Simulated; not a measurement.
# Offsets and T(E) for GeI2/MgI2

Is the second crystal in GeI2/MgI2 a barrier for electrons, for holes, or both? The lead is GeI2 1T layers and the layer set into it MgI2 1T layers, on a common net of side 4.25 Å (+0.0 % and +2.2 % against typed lattice constants near PBE's). Layer spacings come from each crystal relaxed along the normal on that net, and the joins take the mean spacing. The first steps treat the bulk crystals alone.

Main program and level: unnamed code; PBE+D3(BJ) DFT, plane waves, PAW files, in the first sound run; inputs show where later runs differ.

This is a report of a sequence of runs, with most program output left out.

### Step 1. The starting structure

The structure is trigonal, space group P-3m1 (No. 164). Conventional cell: a = 4.250 Å, b = 4.250 Å, c = 6.880 Å, α = 90.00°, β = 90.00°, γ = 120.00°. I has 3 Mg at 2.96 Å nearest. Nearest to Mg lie 6 I at 2.96 Å. Farther neighbours and most contacts between anions are not listed.

### Step 2. Relaxing along the normal, strain 0.0216, crystal MgI2 1T layers

The crystal is held to the common net and relaxed along the normal.

input.yaml

```yaml
crystal:
  lattice:
    - [4.25, 0.0, 0.0]
    - [-2.125, 3.6806079661, 0.0]
    - [0.0, 0.0, 6.88]
  atoms:
    - { symbol: I, position: [0.3333333333, 0.6666666667, 0.0] }
    - { symbol: Mg, position: [0.0, 0.0, 0.2412790698] }
    - { symbol: I, position: [0.6666666667, 0.3333333333, 0.4825581395] }
kpoints:
  mp_grid: { grid: [6, 6, 4] }
scf:
  occupations: { method: fixed }
  max_iter: 120
hamiltonian:
  xc: pbe
  dispersion: d3bj
output: {}
relax:
  f_tol: 0.01
  max_steps: 40
  cell: { fix: [a, b, angles] }
```

Started as:

```bash
$ dft run input.yaml --threads 4 --pin off --max-ram 10240MiB --backend cpu --events-out ev --progress --plain --runs-dir out
```

Elapsed: 5 s, on 4 threads of Arm Neoverse V1, shared host; peak memory 0.43 GiB.

The steps of the relaxation:

```tsv
step	energy less that of the first step (eV)	largest force component (eV/Å)	pressure (GPa)	volume (Å³)
1	0.0000	0.0945	-1.49	107.62
2	-0.0035	0.0622	-1.01	106.54
3	-0.0055	0.0141	-1.06	105.52
4	-0.0058	0.0011	-1.04	104.80
5*	-0.0055	0.0012	-1.04	104.80
```

Relaxation steps marked * repeat the geometry before them on a plane-wave basis chosen anew for their cell, so energy and pressure can jump there.

The run keeps the 12 symmetry operations that it works with, so distortions that break them were not tested.

```tsv
conventional cell, symmetrised	before	after	change
a (Å)	4.250	4.250	+0.0 %
b (Å)	4.250	4.250	+0.0 %
c (Å)	6.880	6.700	-2.6 %
volume (Å³/atom)	35.87	34.93	-2.6 %
```

The atoms that moved most (Å, as changes of fractional coordinates times the final cell):

```tsv
atom	dx	dy	dz	length
I1	0.000	0.000	-0.016	0.016
I3	0.000	0.000	0.016	0.016
```

The relaxed structure:

```xyz
3
Lattice="4.2500 0.0000 0.0000 -2.1250 3.6806 0.0000 0.0000 0.0000 6.6997" Properties=species:S:1:pos:R:3 pbc="T T T"
I     0.0000    2.4537   -0.0160
Mg    0.0000    0.0000    1.6165
I     2.1250    1.2269    3.2490
```

This step gave:

* free energy: -16953.6777 eV
* Fermi energy: 4.868 eV
* pressure: -1.039 GPa

The relaxation ends with a largest force component of 0.0012 eV/Å.

### Step 3. The bulk crystal and its band edges, strain 0.0216, crystal MgI2 1T layers

This step: PBE DFT, plane waves, PAW files.

The band edges of this cell are searched, off the mesh as well.

input.yaml

```yaml
crystal:
  lattice:
    - [4.25, 0.0, 0.0]
    - [-2.125, 3.6806079661, 0.0]
    - [0.0, 0.0, 6.6997456757]
  atoms:
    - { symbol: I, position: [0.3333333333, 0.6666666667, -0.002383474] }
    - { symbol: Mg, position: [0.0, 0.0, 0.2412790698] }
    - { symbol: I, position: [0.6666666667, 0.3333333333, 0.4849416136] }
kpoints:
  mp_grid: { grid: [8, 8, 4] }
  band_path: { path: [VBM, CBM], npoints: 24 }
scf:
  occupations: { method: fixed }
  max_iter: 120
hamiltonian:
  xc: pbe
output:
  eigenvalues: true
checkpoint:
  write: MgI2.run
  compress: false
  write_wavefunctions: false
```

The job ended after 6.2 s (4 threads; peak memory 0.4 GiB).

This step gave:

```yaml
free_energy: -16952.7734 eV
fermi_energy: 4.867 eV
gap_on_the_k_mesh: 3.291 eV
gap_on_path: 3.258 eV, by band count; negative where bands overlap
edge_places_on_path: 0, 0.8321 1/A along the path
```

The electronic bands at the labelled points (eV, zero at the Fermi level (highest filled level under fixed occupations); v1 is the highest filled band, c1 the lowest empty one):

```tsv
point	v4	v3	v2	v1	c1	c2	c3	c4
VBM	-0.79	-0.37	-0.37	0.00	3.31	4.41	6.33	6.33
halfway	-1.65	-1.22	-0.49	-0.36	4.03	5.36	6.51	6.82
CBM	-1.54	-1.54	-0.82	-0.81	3.26	5.02	6.04	6.60
```

The searched edges give 3.26 eV, under the 3.29 eV of the mesh, which misses an edge.

### Step 4. Relaxing along the normal, strain 0, crystal GeI2 1T layers

This step: PBE+D3(BJ) DFT, plane waves, PAW files.

System of this step: GeI2. Symmetry: P-3m1, No. 164, trigonal system. Conventional cell: a = 4.250 Å, b = 4.250 Å, c = 6.840 Å, α = 90.00°, β = 90.00°, γ = 120.00°. I has 3 Ge at 3.04 Å nearest. Nearest to Ge lie 6 I at 3.04 Å. Farther neighbours and most contacts between anions are not listed.

input.yaml

```yaml
crystal:
  lattice:
    - [4.25, 0.0, 0.0]
    - [-2.125, 3.6806079661, 0.0]
    - [0.0, 0.0, 6.84]
  atoms:
    - { symbol: I, position: [0.3333333333, 0.6666666667, 0.0] }
    - { symbol: Ge, position: [0.0, 0.0, 0.2631578947] }
    - { symbol: I, position: [0.6666666667, 0.3333333333, 0.5263157895] }
kpoints:
  mp_grid: { grid: [6, 6, 4] }
scf:
  occupations: { method: fixed }
  max_iter: 120
hamiltonian:
  xc: pbe
  dispersion: d3bj
output: {}
relax:
  f_tol: 0.01
  max_steps: 40
  cell: { fix: [a, b, angles] }
```

Elapsed: 5.9 s, on 4 threads; peak memory 0.45 GiB.

The steps of the relaxation:

```tsv
step	energy less that of the first step (eV)	largest force component (eV/Å)	pressure (GPa)	volume (Å³)
1	0.0000	0.2793	-1.09	107.00
2	-0.0098	0.1661	0.11	107.75
3	-0.0166	0.0057	-0.33	106.92
4	-0.0168	0.0049	-0.29	106.59
5	-0.0169	0.0005	-0.25	106.39
6*	-0.0168	0.0005	-0.25	106.39
```

Relaxation steps marked * repeat the geometry before them on a plane-wave basis chosen anew for their cell, so energy and pressure can jump there.

Forces are held to the 12 operations that the run works with; a distortion that breaks them can't arise in this run.

```tsv
conventional cell, symmetrised	before	after	change
a (Å)	4.250	4.250	+0.0 %
b (Å)	4.250	4.250	+0.0 %
c (Å)	6.840	6.801	-0.6 %
volume (Å³/atom)	35.67	35.46	-0.6 %
```

The atoms that moved most (Å, as changes of fractional coordinates times the final cell):

```tsv
atom	dx	dy	dz	length
I3	0.000	0.000	-0.051	0.051
I1	0.000	0.000	0.051	0.051
```

The relaxed structure:

```cif
data_structure
_symmetry_space_group_name_H-M 'P 1'
_symmetry_Int_Tables_number 1
_cell_length_a 4.2500
_cell_length_b 4.2500
_cell_length_c 6.8011
_cell_angle_alpha 90.000
_cell_angle_beta 90.000
_cell_angle_gamma 120.000
_cell_volume 106.39
loop_
_atom_site_label
_atom_site_type_symbol
_atom_site_fract_x
_atom_site_fract_y
_atom_site_fract_z
_atom_site_occupancy
I1 I 0.33333 0.66667 0.00754 1
Ge2 Ge 0.00000 0.00000 0.26316 1
I3 I 0.66667 0.33333 0.51878 1
```

This step gave:

* free energy: -19322.7012 eV
* Fermi energy: 5.779 eV
* pressure: -0.2530 GPa

The relaxation ends with a largest force component of 5.1e-4 eV/Å.

### Step 5. Band edges, strain 0, crystal GeI2 1T layers

This step: PBE DFT, plane waves, PAW files.

The band edges of the next crystal.

input.yaml

```yaml
crystal:
  lattice:
    - [4.25, 0.0, 0.0]
    - [-2.125, 3.6806079661, 0.0]
    - [0.0, 0.0, 6.801120668]
  atoms:
    - { symbol: I, position: [0.3333333333, 0.6666666667, 0.0075359767] }
    - { symbol: Ge, position: [0.0, 0.0, 0.2631578947] }
    - { symbol: I, position: [0.6666666667, 0.3333333333, 0.5187798127] }
kpoints:
  mp_grid: { grid: [8, 8, 4] }
  band_path: { path: [VBM, CBM], npoints: 24 }
scf:
  occupations: { method: fixed }
  max_iter: 120
hamiltonian:
  xc: pbe
output:
  eigenvalues: true
checkpoint:
  write: GeI2.run
  compress: false
  write_wavefunctions: false
```

It took 6.8 s on 4 threads; peak memory 0.42 GiB.

Numbers from this step:

```yaml
free_energy: -19321.7982 eV
fermi_energy: 5.752 eV
gap_on_the_k_mesh: 1.917 eV
gap_on_path: 1.890 eV, by band count; negative where bands overlap
edge_places_on_path: 0, 0.3729 1/A along the path
```

Electronic bands along the path, in eV, zero at the Fermi level (highest filled level under fixed occupations); # counts the bands kept:

```tsv
point	#4	#5	#6	#7	#8	#9	#10	#11
VBM	-1.75	-1.03	-0.82	0.03	2.31	2.83	3.16	5.94
halfway	-1.43	-1.19	-0.85	0.00	2.17	2.62	2.80	6.47
CBM	-1.27	-0.90	-0.90	0.00	1.92	2.53	2.53	6.40
```

The searched edges give 1.89 eV, under the 1.92 eV of the mesh, which misses an edge.

### Step 6. Transmission through the layer, stack GeI2 12 / MgI2 3, barrier thickness 6.64 Å

This step: PBE DFT, plane waves, PAW files; ballistic transmission by layer matching, the first crystal as both leads.

System of this step: GeI2 (12) / MgI2 (3). The cell holds 15 atoms: 10 I, 4 Ge and 1 Mg. Its edges and angles: a = 4.250 Å, b = 4.250 Å, c = 33.904 Å, α = 90.0°, β = 90.0°, γ = 120.0°. Regions: 0: GeI2, 12 atoms (8 I and 4 Ge); 1: MgI2, 3 atoms (2 I and 1 Mg). The structure's axis is c.

The layer is set into the first crystal, whose middle serves as both leads. T(E) is solved over a window about the lead's gap, at the wavevectors (0, 0) and (0, 0.1693).

input.yaml

```yaml
crystal:
  lattice:
    - [4.25, 0.0, 0.0]
    - [-2.125, 3.6806079661, 0.0]
    - [0.0, 0.0, 33.9042283477]
  atoms:
    - { symbol: I, position: [0.3333333333, 0.6666666667, 0.0] }
    - { symbol: Ge, position: [0.0, 0.0, 0.0512772475] }
    - { symbol: I, position: [0.6666666667, 0.3333333333, 0.1025544951] }
    - { symbol: I, position: [0.3333333333, 0.6666666667, 0.200598008] }
    - { symbol: Ge, position: [0.0, 0.0, 0.2518752555] }
    - { symbol: I, position: [0.6666666667, 0.3333333333, 0.303152503] }
    - { symbol: I, position: [0.3333333333, 0.6666666667, 0.4011960159] }
    - { symbol: Ge, position: [0.0, 0.0, 0.4524732635] }
    - { symbol: I, position: [0.6666666667, 0.3333333333, 0.503750511] }
    - { symbol: I, position: [0.3333333333, 0.6666666667, 0.6017940239] }
    - { symbol: Ge, position: [0.0, 0.0, 0.6530712714] }
    - { symbol: I, position: [0.6666666667, 0.3333333333, 0.704348519] }
    - { symbol: I, position: [0.3333333333, 0.6666666667, 0.8040245993] }
    - { symbol: Mg, position: [0.0, 0.0, 0.8521742595] }
    - { symbol: I, position: [0.6666666667, 0.3333333333, 0.9003239197] }
kpoints:
  mp_grid: { grid: [8, 8, 1] }
scf:
  occupations: { method: fixed }
  max_iter: 120
hamiltonian:
  xc: pbe
output:
  eigenvalues: true
  transmission:
    leads: [[4, 7]]
    kpoints: [[0.0, 0.0], [0.0, 0.1693]]
    e_range: [-1.5, 3.9]
    de: 0.07
  write_potential: true
  write_density: true
  volumetric_format: npy
```

Wall time 29 s (4 threads); peak memory 1.8 GiB; 1.9 min of CPU time.

Numbers from this step:

| Quantity | Value |
| --- | --- |
| free energy | -94239.9632 eV |
| Fermi energy | 5.649 eV |
| gap on the k-mesh | 1.945 eV |
| potential step in the lower lead | 9.3 meV |
| slowest decay in the lead, at its filling level | 0.312 Å⁻¹ |

One spin. Table of transmission, mean over the listed wavevectors by energy, zero at the highest filled level on the SCF mesh:

```tsv
energy (eV)	transmission, mean over the listed wavevectors
-1.50	0.855
-1.43	0.901
-1.29	0.777
-1.22	1.03
-1.15	0.467
-0.94	1.35
-0.73	0.489
-0.59	0.492
-0.38	0.415
-0.17	0.271
-0.03	0.0958
0.18	0
0.39	0
0.53	0
0.74	0
0.95	0
1.09	0
1.30	0
1.44	0
1.65	0
1.86	0
2.00	0.124
2.21	0
2.42	0.0437
2.56	0.0368
2.77	0
2.98	1.5e-4
3.12	0.0107
3.33	0.00959
3.54	0
3.68	0
3.89	0
```

Lower lead, k parallel (0, 0); values up to 1.5 1/Å, a degenerate pair printed once or twice; energies at which all values exceed this have no row. The Im kz of the slowest decaying states by energy, zero at the highest filled level on the SCF mesh:

```tsv
energy (eV)	decay 1 (Å⁻¹)	decay 2 (Å⁻¹)	decay 3 (Å⁻¹)	decay 4 (Å⁻¹)
-1.50	0.560	0.989	1.17	-
-1.29	0.211	1.02	1.14	-
-1.08	0.0401	0.0831	1.04	1.12
-0.87	0.114	1.04	1.09	-
-0.66	0.357	1.05	1.07	-
-0.45	0.444	1.04	1.05	-
-0.24	0.491	1.02	1.05	-
-0.03	0.519	0.990	1.04	-
0.04	0.0678	0.526	0.981	1.04
0.25	0.189	0.538	0.956	1.04
0.46	0.248	0.543	0.931	1.03
0.67	0.286	0.541	0.907	1.02
0.88	0.308	0.534	0.883	1.01
1.09	0.316	0.522	0.861	1.00
1.30	0.309	0.504	0.840	0.990
1.51	0.282	0.481	0.820	0.979
1.72	0.223	0.451	0.802	0.966
1.93	0.411	0.786	0.953	-
2.14	0.355	0.771	0.939	-
2.35	0.200	0.266	0.758	0.924
2.63	0.296	0.742	0.903	-
2.84	0.207	0.331	0.730	0.887
3.05	0.308	0.352	0.718	0.870
3.26	0.361	0.365	0.706	0.852
3.47	0.371	0.395	0.693	0.833
3.68	0.373	0.419	0.679	0.813
3.89	0.372	0.435	0.664	0.793
```

Lower lead, k parallel (0, 0.1693); values up to 1.5 1/Å, a degenerate pair printed once or twice; energies at which all values exceed this have no row. The Im kz of the slowest decaying states by energy, zero at the highest filled level on the SCF mesh:

```tsv
energy (eV)	decay 1 (Å⁻¹)	decay 2 (Å⁻¹)	decay 3 (Å⁻¹)	decay 4 (Å⁻¹)
-1.5000	0.176	0.230	1.03	1.36
-1.2200	0.199	0.282	1.01	1.33
-1.0100	0.290	0.990	1.31	1.34
-0.7300	0.0659	0.149	0.272	0.968
-0.5200	0.139	0.230	0.297	0.952
-0.2400	0.180	0.387	0.930	1.23
-0.0300	0.221	0.427	0.913	1.20
0.2500	0.197	0.275	0.461	0.890
0.5300	0.268	0.303	0.481	0.867
0.7400	0.298	0.315	0.488	0.849
1.0200	0.322	0.323	0.489	0.825
1.2300	0.320	0.333	0.485	0.806
1.5100	0.304	0.341	0.470	0.780
1.7200	0.269	0.353	0.453	0.760
2.0000	0.205	0.354	0.421	0.733
2.2800	0.0208	0.338	0.371	0.707
2.4900	0.314	0.314	0.687	0.892
2.7700	0.0382	0.160	0.251	0.660
2.9800	0.111	0.194	0.639	0.827
3.2600	0.241	0.315	0.612	0.791
3.4700	0.126	0.315	0.358	0.590
3.7500	0.240	0.369	0.390	0.560
```

At the listed wavevectors the lead's channels close after -0.03 eV and open again at +1.93 eV (grid energies). At +2.13 eV, 0.2 eV over the upper of these grid energies, the mean transmission is 0.062, and at -0.23 eV it is 0.32. In the worse lead the potential repeats within 9.3 meV, which the program lets pass.

### Step 7. T(E) of the stack, stack GeI2 12 / MgI2 6, barrier thickness 13.34 Å

System of this step: GeI2 (12) / MgI2 (6). The cell holds 18 atoms: 12 I, 4 Ge and 2 Mg. Cell: a = 4.250 Å, b = 4.250 Å, c = 40.604 Å, α = 90.0°, β = 90.0°, γ = 120.0°. Regions: 0: GeI2, 12 atoms (8 I and 4 Ge); 1: MgI2, 6 atoms (4 I and 2 Mg). The structure's axis is c.

A thicker layer on the same net, with the same lead.

input.yaml

```yaml
crystal:
  lattice:
    - [4.25, 0.0, 0.0]
    - [-2.125, 3.6806079661, 0.0]
    - [0.0, 0.0, 40.6039740234]
  atoms:
    - { symbol: I, position: [0.3333333333, 0.6666666667, 0.0] }
    - { symbol: Ge, position: [0.0, 0.0, 0.0428163881] }
    - { symbol: I, position: [0.6666666667, 0.3333333333, 0.0856327762] }
    - { symbol: I, position: [0.3333333333, 0.6666666667, 0.1674988922] }
    - { symbol: Ge, position: [0.0, 0.0, 0.2103152803] }
    - { symbol: I, position: [0.6666666667, 0.3333333333, 0.2531316684] }
    - { symbol: I, position: [0.3333333333, 0.6666666667, 0.3349977844] }
    - { symbol: Ge, position: [0.0, 0.0, 0.3778141725] }
    - { symbol: I, position: [0.6666666667, 0.3333333333, 0.4206305606] }
    - { symbol: I, position: [0.3333333333, 0.6666666667, 0.5024966766] }
    - { symbol: Ge, position: [0.0, 0.0, 0.5453130647] }
    - { symbol: I, position: [0.6666666667, 0.3333333333, 0.5881294528] }
    - { symbol: I, position: [0.3333333333, 0.6666666667, 0.671358759] }
    - { symbol: Mg, position: [0.0, 0.0, 0.7115636186] }
    - { symbol: I, position: [0.6666666667, 0.3333333333, 0.7517684782] }
    - { symbol: I, position: [0.3333333333, 0.6666666667, 0.8363609746] }
    - { symbol: Mg, position: [0.0, 0.0, 0.8765658342] }
    - { symbol: I, position: [0.6666666667, 0.3333333333, 0.9167706938] }
kpoints:
  mp_grid: { grid: [8, 8, 1] }
scf:
  occupations: { method: fixed }
  max_iter: 120
hamiltonian:
  xc: pbe
output:
  eigenvalues: true
  dos: { projected: true, e_range: [-5, 7], de: 0.05 }
  transmission:
    leads: [[4, 7]]
    kpoints: [[0.0, 0.0], [0.0, 0.1693]]
    e_range: [-1.5, 3.9]
    de: 0.07
  write_potential: true
  write_density: true
  volumetric_format: npy
  elf: true
checkpoint:
  write: b6.run
  compress: false
  write_wavefunctions: false
```

Elapsed: 42 s, on 4 threads; peak memory 2.4 GiB; 2.7 min of CPU time.

Numbers from this step:

```yaml
free_energy: -111192.7366 eV
fermi_energy: 5.591 eV
gap_on_the_k_mesh: 1.946 eV
```

One spin. The transmission, mean over the listed wavevectors by energy, zero at the highest filled level on the SCF mesh:

```tsv
energy (eV)	transmission, mean over the listed wavevectors
-1.430	0.861
-1.360	0.924
-1.220	0.869
-1.010	0.931
-0.870	1.31
-0.800	0.950
-0.590	0.480
-0.380	0.261
-0.170	0.0677
-0.030	0.0100
0.180	0
0.390	0
0.600	0
0.810	0
1.020	0
1.230	0
1.370	0
1.580	0
1.790	0
2.000	0.00874
2.210	0
2.420	2.9e-4
2.630	1.6e-4
2.770	0
2.980	9.4e-9
3.190	4.0e-4
3.400	0
3.610	0
3.820	0
```

Projected DOS an atom over height of the atomic layer and energy from the Fermi level. Layers: I Ge I I Ge I I Ge I I Ge I I Mg I I Mg I; projections on atoms miss part of the total, and the computed bands can run out at the top of the range; a column is the mean of 2 neighbouring layers, the last of those left over.

Ten even steps from '0' (0.00 states/eV) to '9' (2.38 states/eV), each cell a mean:
```
000000000
000000000
000000000
000000000
000000000
212212101
737737202
626626000
001100000
000000000
000000000
000000000
000000000
343343000
363363484
474474494
343343484
454454242
333333242
332233454
000000111
000000000
```
Columns: height of the atomic layer (Å) from 0.87 to 36.4 (not evenly spaced); rows upwards: energy from the Fermi level (eV) from -4.97 to 6.92.

Electrostatic potential energy in the ca plane at fractional y = 0.000, with atoms of Ge and Mg within 0.2 Å of it. With pseudopotentials it is smooth inside the atoms' cores, unlike the true potential.

Ten even steps from '0' (-34 eV) to '9' (11 eV), each cell a mean:
```
99973001489999999999986100378999999999987300
99986324789999999999987634689999999999998643
99998778899999999999998878899999999999998877
99999999999999999999999999999999999999999999
88899999998889999998889999998889999998889999
88899999988889999998889999988889999998889999
98899999998899999998889999998899999999889999
99999888999999999999999888899999999999999888
99987556899999999999998766789999999999998766
99984102589999999999987301579999999999987410
99972000379999999999986000278999999999987100
```
Columns run along c (16.0 Å, from fractional 0.49 to 0.89 of the cell; values clipped at the 3rd and 97th percentile), rows up along a (4.3 Å). Atoms in or near the plane, at fractional coordinates: Ge at (0.55, 0.00), Mg at (0.71, 0.00), Mg at (0.88, 0.00).

ELF in the ca plane at fractional y = 0.000, with atoms of Ge and Mg within 0.2 Å of it. It is the smooth field of the valence electrons, not physical close to the nuclei.

Values, 6 rows by 16 columns, each cell a mean:
```
0.10 0.36 0.24 0.29 0.07 0.01 0.04 0.14 0.20 0.21 0.14 0.05 0.01 0.08 0.12 0.29
0.48 0.34 0.33 0.39 0.46 0.08 0.30 0.58 0.27 0.25 0.59 0.33 0.06 0.46 0.55 0.14
0.73 0.46 0.15 0.63 0.71 0.18 0.53 0.72 0.40 0.38 0.72 0.56 0.14 0.69 0.70 0.22
0.71 0.42 0.17 0.59 0.69 0.16 0.49 0.72 0.40 0.38 0.72 0.53 0.13 0.67 0.69 0.23
0.34 0.35 0.38 0.33 0.32 0.06 0.21 0.46 0.20 0.18 0.46 0.23 0.04 0.34 0.43 0.12
0.08 0.34 0.18 0.30 0.04 0.01 0.02 0.08 0.24 0.25 0.08 0.02 0.01 0.04 0.08 0.33
```
Columns run along c (16.0 Å, from fractional 0.49 to 0.89 of the cell), rows up along a (4.3 Å). Atoms in or near the plane, at fractional coordinates: Ge at (0.55, 0.00), Mg at (0.71, 0.00), Mg at (0.88, 0.00).

Valence density in the ca plane at fractional y = 0.000, with atoms of Ge and Mg within 0.2 Å of it. It is the smooth field of the valence electrons, not physical close to the nuclei.

Values in e/Å³, 6 rows by 16 columns, each cell a mean:
```
 0  1  7  0  0  0  0  0  3  3  0  0  0  0  0  6
 0  0  0  0  0  0  0  0  0  0  0  0  0  0  0  0
 0  0  0  0  0  0  0  0  0  0  0  0  0  0  0  0
 0  0  0  0  0  0  0  0  0  0  0  0  0  0  0  0
 0  0  0  0  0  0  0  0  0  0  0  0  0  0  0  0
 0  2 14  0  0  0  0  0  5  6  0  0  0  0  0 11
```
Columns run along c (16.0 Å, from fractional 0.49 to 0.89 of the cell), rows up along a (4.3 Å). Atoms in or near the plane, at fractional coordinates: Ge at (0.55, 0.00), Mg at (0.71, 0.00), Mg at (0.88, 0.00).

At the listed wavevectors the lead's channels close after -0.03 eV and open again at +1.93 eV (grid energies). At +2.13 eV, 0.2 eV over the upper of these grid energies, the mean transmission is 0.0041, and at -0.23 eV it is 0.11. In the worse lead the potential repeats within 9.3 meV, which the program lets pass.

[end of part 1 of 2]

[Logs are printed without paths, hosts, clocks, repeated set-up lines and the standing remarks that a program may print on its own settings, such as how far it seeks lower states.]

[Hosts, paths, dates, database ids (printed as entryN), source tags and the programs' standing remarks are cut or masked in the printed files.]
